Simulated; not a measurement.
# Simulated STM of Mo2CO2 MXene, 2 layers, AA, part 3 of 3

What would an STM show on Mo2CO2 MXene, 2 layers, AA at several biases?

Plane-wave DFT, LDA, built-in PAW (the session's first sound run).

So far. Step 2 (Relaxation): The lattice constant a goes from 3.025 to 3.052 Å.

### Step 3. Images and spectra (continued)

Level of this step: plane-wave DFT, LDA, built-in PAW; Tersoff-Hamann images.

Band density in the ca plane at fractional y = 0.333, with atoms of Mo and O within 0.2 Å of it.

Ten steps, logarithmic in the rise over the least value, from '0' (0.00 Å⁻³) to '9' (0.81 Å⁻³), each cell a mean:
```
46765444434443211235676544433444210000000000
67777543247886311357777643236887420000000000
77788642259997412467778753137999521000000000
67776543247776311356777643335787420000000000
45765444433443111235665444443443210000000000
23444445654211112223444444564321100000000000
22334444664210112322234444565321000000000000
23454445553221112223454444554321100000000000
```
Columns run along c (16.0 Å, from fractional 0.31 to 0.88 of the cell), rows up along a (3.1 Å). Atoms in or near the plane, at fractional coordinates: Mo at (0.34, 0.67), O at (0.46, 0.67), Mo at (0.58, 0.67), O at (0.70, 0.67).

By hand: a state at energy E under a flat barrier decays with κ = 0.512 √(barrier in eV) Å⁻¹. For the window at +1 V the mean barrier is 6.47 − (+0.50) = 5.97 eV, so κ = 1.25 Å⁻¹ for states at the zone centre; the fit gives 1.35 Å⁻¹. It is larger, as for states with momentum along the surface, which decay faster.

Over the biases and setpoints the corrugation runs from 0.061 to 0.18 Å.

### Step 4. Varying the input

A run with a changed input: it repeats the earlier run that gave the images with kpoints.mp_grid.grid from [24, 24, 1] to [6, 6, 1]; its output block differs too.

File input.yaml:

```yaml
crystal:
  lattice:
    - [3.0523739673, 0.0, 0.0]
    - [-1.5261869837, 2.6434333975, 0.0]
    - [0.0, 0.0, 28.0844299744]
  atoms:
    - { symbol: O, position: [0.3333333333, 0.6666666667, 0.3026588045] }
    - { symbol: Mo, position: [0.6666666667, 0.3333333333, 0.3413368669] }
    - { symbol: C, position: [0.0, 0.0, 0.3808075024] }
    - { symbol: Mo, position: [0.3333333333, 0.6666666667, 0.4202563922] }
    - { symbol: O, position: [0.6666666667, 0.3333333333, 0.458850842] }
    - { symbol: O, position: [0.3333333333, 0.6666666667, 0.541149158] }
    - { symbol: Mo, position: [0.6666666667, 0.3333333333, 0.5797436078] }
    - { symbol: C, position: [0.0, 0.0, 0.6191924976] }
    - { symbol: Mo, position: [0.3333333333, 0.6666666667, 0.6586631331] }
    - { symbol: O, position: [0.6666666667, 0.3333333333, 0.6973411955] }
kpoints:
  mp_grid: { grid: [6, 6, 1] }
hamiltonian:
  xc: lda
scf:
  occupations: { method: fermi_dirac, width: 0.05 }
  convergence: { dr2_threshold: 1.0e-09 }
  n_extra_bands: 18
efield:
  axis: 3
  dipole_correction: true
  ramp_position: 0.97
  ramp_width: 0.06
output:
  band_densities: [{ e_range: [-1.5, 0] }, { e_range: [0, 1.5] }]
  write_potential: true
  write_density: true
  volumetric_format: npy
```

The run is started by

```console
$ dft run input.yaml --threads 2 --pin off --max-ram 3072MiB --backend cpu --events-out ev --progress --plain --runs-dir out
```

Numbers of over 12 decimals in the logs are rounded to 6 here.

Log:

```text
[...]
Crystal: 10 atoms, lattice volume = 226.606 Å³
Basis set: ecut = 420 eV, 4401 PW (Γ)
Bands: 62, of which v1, the nominal top of the filled ones, is band 44 counted from 1 (43 counted from 0)
Symmetry: 6 space group operations
k-points: 7 of 36 (time reversal used)
[...]
SCF iter   1: F=—  HF=-22077.965024 eV  |F-HF|=—  |Δ(HF+E_count)|=         —  Δρ=8.93e-3  dr2=2.33e-1  ethr=1.77e-3  p=0.000 e·Å  D=6.01e-14 V/Å  ΔV_dip=-0.00 eV  dr2_dipole=2.36e-7  V_vac-E_F(+/−)=6.13/6.13 eV  ⟨swp⟩=8.7  Hψ=2295  notcnv=0  defer=15
[...]
SCF iter   9: F=-22077.926633 eV  HF=-22077.926633 eV  |F-HF|=9.09e-11  |Δ(HF+E_count)|=   7.96e-9  Δρ=2.48e-7  dr2=2.81e-10  ethr=1.14e-12  p=0.000 e·Å  D=9.76e-10 V/Å  ΔV_dip=-0.00 eV  dr2_dipole=8.80e-15  V_vac-E_F(+/−)=6.58/6.58 eV  ⟨swp⟩=15.6  Hψ=1670  notcnv=0
SCF 1 converged in 9 iterations: F = -22077.926633 eV  dr2 = 2.81e-10
[...]
SCF converged after 9 iterations
Free energy (F): -22077.926633 eV
[...]
Internal energy: -22077.871146 eV  (E = F + TS)
E sigma→0 (E₀):  -22077.898890 eV
Entropy (-TS):   -0.055487 eV (-5.549 meV/atom)
Fermi energy:    3.825533 eV
Dipole field:    D = 0.000000 V/Å  (p = 0.000000 e·Å, saw-weighted, corrected)
Work function:   Φ+ = 6.5787 eV   Φ− = 6.5786 eV
[...]
--- Band table (eV; the first three rows and the last of 7) ---
  k-point 0: bands = [... 40 lower, 1.5620, 1.6081, 1.6081, 1.7790, 3.3572, 3.4337, 4.2478, 4.2478, ... 14 higher]
  k-point 1: bands = [... 40 lower, 1.9839, 2.2047, 2.8770, 2.9275, 3.7662, 3.8932, 4.6465, 4.6866, ... 14 higher]
  k-point 2: bands = [... 40 lower, 1.6190, 1.8805, 3.6932, 3.7126, 4.5041, 4.6418, 5.0853, 5.1581, ... 14 higher]
  k-point 6: bands = [... 40 lower, 3.3074, 3.3558, 3.3991, 3.3991, 3.5356, 3.5356, 5.5160, 5.5160, ... 14 higher]
--- Band densities, each state counted as filled ---
  window                                       electrons  max residual (eV)  cut levels
  e_range: [-1.5, 0]                            5.444444             3.7e-6           0
  e_range: [0, 1.5]                             8.555556             4.1e-4           0
```

Elapsed: 7.1 s, on 2 threads of Arm Neoverse V1, shared host; peak memory 0.49 GiB; 14 s of CPU time.

```
                                      quantity  this run  earlier run  difference
                work function, upper face (eV)     6.579        6.470        0.11
                decay constant at -1.5 V (Å⁻¹)     1.475        1.466      0.0089
corrugation at -1.5 V, setpoint from 3.5 Å (Å)    0.1770       0.1523       0.025
                decay constant at +1.5 V (Å⁻¹)     1.360        1.369     -0.0093
corrugation at +1.5 V, setpoint from 3.5 Å (Å)   0.09557       0.1199      -0.024
```

What moves beyond 0.01 in its unit (for the dipole 0.5 % and 5e-5 e·Å, for corrugations under 0.1 Å a tenth of their size): work function, upper face (+0.108 eV), corrugation at -1.5 V, setpoint from 3.5 Å (+0.0247 Å) and corrugation at +1.5 V, setpoint from 3.5 Å (-0.0243 Å).

The change shows in the results, which are not taken further.

### Step 5. Results

| Item | Value |
| --- | --- |
| work function | 6.47 eV |
| filled states, sample bias -1 V, setpoint the mean density at 3.5 Å | corrugation 0.16 Å, highest over O |
| filled states, sample bias -1.5 V, setpoint the mean density at 3.5 Å | corrugation 0.15 Å, highest over O |
| filled states, sample bias -2.5 V, setpoint the mean density at 3.5 Å | corrugation 0.18 Å, highest over O |
| empty states, sample bias +1 V, setpoint the mean density at 3.5 Å | corrugation 0.12 Å, highest over O |
| empty states, sample bias +1.5 V, setpoint the mean density at 3.5 Å | corrugation 0.12 Å, highest over O |
| empty states, sample bias +2.5 V, setpoint the mean density at 3.5 Å | corrugation 0.061 Å, highest over O |

**Reading.** The bright spots lie over O in the filled states and over O in the empty states, with corrugations from 0.061 to 0.18 Å. Between 3 and 5 Å the density falls as exp(−2κz) with κ from 1.21 to 1.51 Å⁻¹, so the current drops by a factor of 11 to 21 per ångström. The Tersoff-Hamann model takes an s-wave tip and leaves out forces between tip and sample. The main runs have no spin polarisation; a magnetic state could lie lower and would change these results. Spin-orbit coupling is left out, which matters for the bands of elements this heavy. The MXene's terminations sit over the metal atoms of its far layer; the site over carbon or nitrogen, which some compounds prefer, was not run.

[Logs are printed without paths, hosts, clocks, repeated set-up lines and the standing remarks that a program may print on its own settings, such as how far it seeks lower states.]

[Hosts, paths, dates, database ids (printed as entryN), source tags and the programs' standing remarks are cut or masked in the printed files.]
